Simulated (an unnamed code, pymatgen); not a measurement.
# CdFe₂Bi₂: diffraction from a script

Aim: the powder lines of CdFe2Bi2, from the structure by a short script. A made-up structure: cell and coordinates come from a PBE relaxation of a made-up starting structure.

Library: pymatgen 2026.9.24; kinematic powder X-ray diffraction, neutral independent atoms without anomalous dispersion, Lorentz-polarisation factor of an unpolarised beam without monochromator.

## Run 1: Cu Kα (mean) X-rays, λ = 1.54184 Å

sample.cif:

```cif
data_sample
_cell_length_a 3.47239
_cell_length_b 3.47239
_cell_length_c 19.33473
_cell_angle_alpha 90.0000
_cell_angle_beta 90.0000
_cell_angle_gamma 90.0000
_space_group_name_H-M_alt 'I4/mmm'
_space_group_IT_number 139
loop_
_space_group_symop_operation_xyz
  'x,y,z'
  '-x,-y,-z'
  '-y,x,z'
  'y,-x,-z'
  '-x,-y,z'
  'x,y,-z'
  'y,-x,z'
  '-y,x,-z'
  'x,-y,-z'
  '-x,y,z'
  '-y,-x,-z'
  'y,x,z'
  '-x,y,-z'
  'x,-y,z'
  'y,x,-z'
  '-y,-x,z'
  'x+1/2,y+1/2,z+1/2'
  '-x+1/2,-y+1/2,-z+1/2'
  '-y+1/2,x+1/2,z+1/2'
  'y+1/2,-x+1/2,-z+1/2'
  '-x+1/2,-y+1/2,z+1/2'
  'x+1/2,y+1/2,-z+1/2'
  'y+1/2,-x+1/2,z+1/2'
  '-y+1/2,x+1/2,-z+1/2'
  'x+1/2,-y+1/2,-z+1/2'
  '-x+1/2,y+1/2,z+1/2'
  '-y+1/2,-x+1/2,-z+1/2'
  'y+1/2,x+1/2,z+1/2'
  '-x+1/2,y+1/2,-z+1/2'
  'x+1/2,-y+1/2,z+1/2'
  'y+1/2,x+1/2,-z+1/2'
  '-y+1/2,-x+1/2,z+1/2'
loop_
_atom_site_label
_atom_site_type_symbol
_atom_site_fract_x
_atom_site_fract_y
_atom_site_fract_z
_atom_site_occupancy
  Bi1 Bi 0.500000 0.500000 0.13689 1
  Cd1 Cd 0.000000 0.000000 0.000000 1
  Fe1 Fe 0.000000 0.500000 0.250000 1
```

run.py:

```python
from pymatgen.analysis.diffraction.xrd import XRDCalculator
from pymatgen.io.cif import CifParser

s = CifParser("sample.cif", occupancy_tolerance=1.01).parse_structures(primitive=False)[0]
print(s.composition.formula, "|", len(s), "sites | density %.3f g/cm^3" % s.density)
calc = XRDCalculator(wavelength="CuKa", debye_waller_factors={"Bi": 0.78, "Cd": 1.09, "Fe": 1.04})
pat = calc.get_pattern(s, two_theta_range=(10, 90))
print("2theta      d       I   hkl x multiplicity")
for tt, d, i, hkls in zip(pat.x, pat.d_hkls, pat.y, pat.hkls):
    if i >= 0.5:
        print("%7.3f %7.4f %7.2f  " % (tt, d, i) + " ".join("(" + " ".join(map(str, h["hkl"])) + ")x%d" % h["multiplicity"] for h in hkls))
```

```console
$ python run.py
```

```text
Cd2 Fe4 Bi4 | 10 sites | density 9.147 g/cm^3
2theta      d       I   hkl x multiplicity
 18.354  4.8337    8.39  (0 0 4)x2
 26.072  3.4177   14.60  (1 0 1)x8
 27.683  3.2225    4.03  (0 0 6)x2
 29.214  3.0569  100.00  (1 0 3)x8
 34.722  2.5836   22.77  (1 0 5)x8
 36.598  2.4554   21.24  (1 1 0)x4
 37.202  2.4168   19.68  (0 0 8)x2
 37.803  2.3798    6.45  (1 1 2)x8
 41.239  2.1891   28.52  (1 1 4)x8
 41.788  2.1616   14.36  (1 0 7)x8
 46.499  1.9530   20.28  (1 1 6)x8
 46.997  1.9335    2.44  (0 0 10)x2
 52.722  1.7362   16.97  (2 0 0)x4
 53.177  1.7224    9.62  (1 1 8)x8
 56.303  1.6340    2.26  (2 0 4)x8
 58.890  1.5682   16.15  (1 0 11)x8
 59.740  1.5479    3.09  (2 1 1)x16
 60.580  1.5285    1.75  (2 0 6)x8
 61.414  1.5097   21.68  (2 1 3)x16
 64.684  1.4410    6.44  (2 1 5)x16
 66.285  1.4101   12.33  (2 0 8)x8
 67.864  1.3811    1.22  (0 0 14)x2
 69.433  1.3536    6.22  (2 1 7)x16
 69.820  1.3471    2.30  (1 1 12)x8
 73.279  1.2918    2.34  (2 0 10)x8
 77.798  1.2277    4.70  (2 2 0)x4
 79.279  1.2084    0.73  (0 0 16)x2
 79.280  1.2084    2.00  (1 0 15)x8
 79.651  1.2037    7.24  (1 1 14)x8
 80.765  1.1899    0.89  (2 2 4)x8
 82.971  1.1638   11.04  (2 1 11)x16
 83.708  1.1554    0.60  (3 0 1)x8
 84.440  1.1472    0.67  (2 2 6)x8
 85.172  1.1392    3.96  (3 0 3)x8
 88.093  1.1089    1.26  (3 0 5)x8
 89.187  1.0981    3.08  (3 1 0)x8
 89.550  1.0946    5.00  (2 2 8)x8
 89.915  1.0911    0.59  (3 1 2)x16
```

Run time: 1.3 s on 4 threads of Arm Neoverse V2, on a shared host, peak memory 0.17 GiB.

38 lines are printed; the strongest is 103 at 29.21° (d = 3.057 Å).

## Run 2

run.py:

```python
from pymatgen.analysis.diffraction.xrd import XRDCalculator
from pymatgen.core import Structure

s = Structure.from_file("sample.cif")
print(s.composition.formula, "|", len(s), "sites | density %.3f g/cm^3" % s.density)
calc = XRDCalculator(wavelength="CuKa", debye_waller_factors={"Bi": 40.0, "Cd": 40.0, "Fe": 40.0})
pat = calc.get_pattern(s, two_theta_range=(5, 80))
print("2theta      d       I   hkl x multiplicity")
for tt, d, i, hkls in zip(pat.x, pat.d_hkls, pat.y, pat.hkls):
    if i >= 1:
        print("%7.3f %7.4f %7.2f  " % (tt, d, i) + " ".join("(" + " ".join(map(str, h["hkl"])) + ")x%d" % h["multiplicity"] for h in hkls))
```

```console
$ python run.py
```

```text
Cd2 Fe4 Bi4 | 10 sites | density 9.147 g/cm^3
2theta      d       I   hkl x multiplicity
  9.148  9.6674   52.87  (0 0 2)x2
 18.354  4.8337   29.14  (0 0 4)x2
 26.072  3.4177   21.90  (1 0 1)x8
 27.683  3.2225    4.96  (0 0 6)x2
 29.214  3.0569  100.00  (1 0 3)x8
 34.722  2.5836    9.89  (1 0 5)x8
 36.598  2.4554    6.68  (1 1 0)x4
 37.202  2.4168    5.62  (0 0 8)x2
 37.803  2.3798    1.70  (1 1 2)x8
 41.239  2.1891    3.86  (1 1 4)x8
 41.788  2.1616    1.73  (1 0 7)x8
```

Time and hardware: 1.4 s on 4 threads of Arm Neoverse V2, on a shared host, peak memory 0.17 GiB.

What went wrong?

The fault: Debye-Waller factor far too large. B = 40 Å² means r.m.s. displacements of 0.71 Å, past melting; high-angle lines vanish. This output isn't the pattern of the compound under the conditions meant.

**Reading.** The cell of run 1 is tetragonal, I4/mmm. All indices obey h+k+l=2n, so the lattice is body-centred (I). The space group sets no further condition on zones or rows. Absences alone leave I4, I-4, I4/m, I422, I4mm, I-4m2, I-42m and I4/mmm; intensities must choose among them.

[Logs are printed without paths, hosts, clocks, repeated set-up lines and the standing remarks that a program may print on its own settings, such as how far it seeks lower states.]

[A formula made up here can match a known compound.]
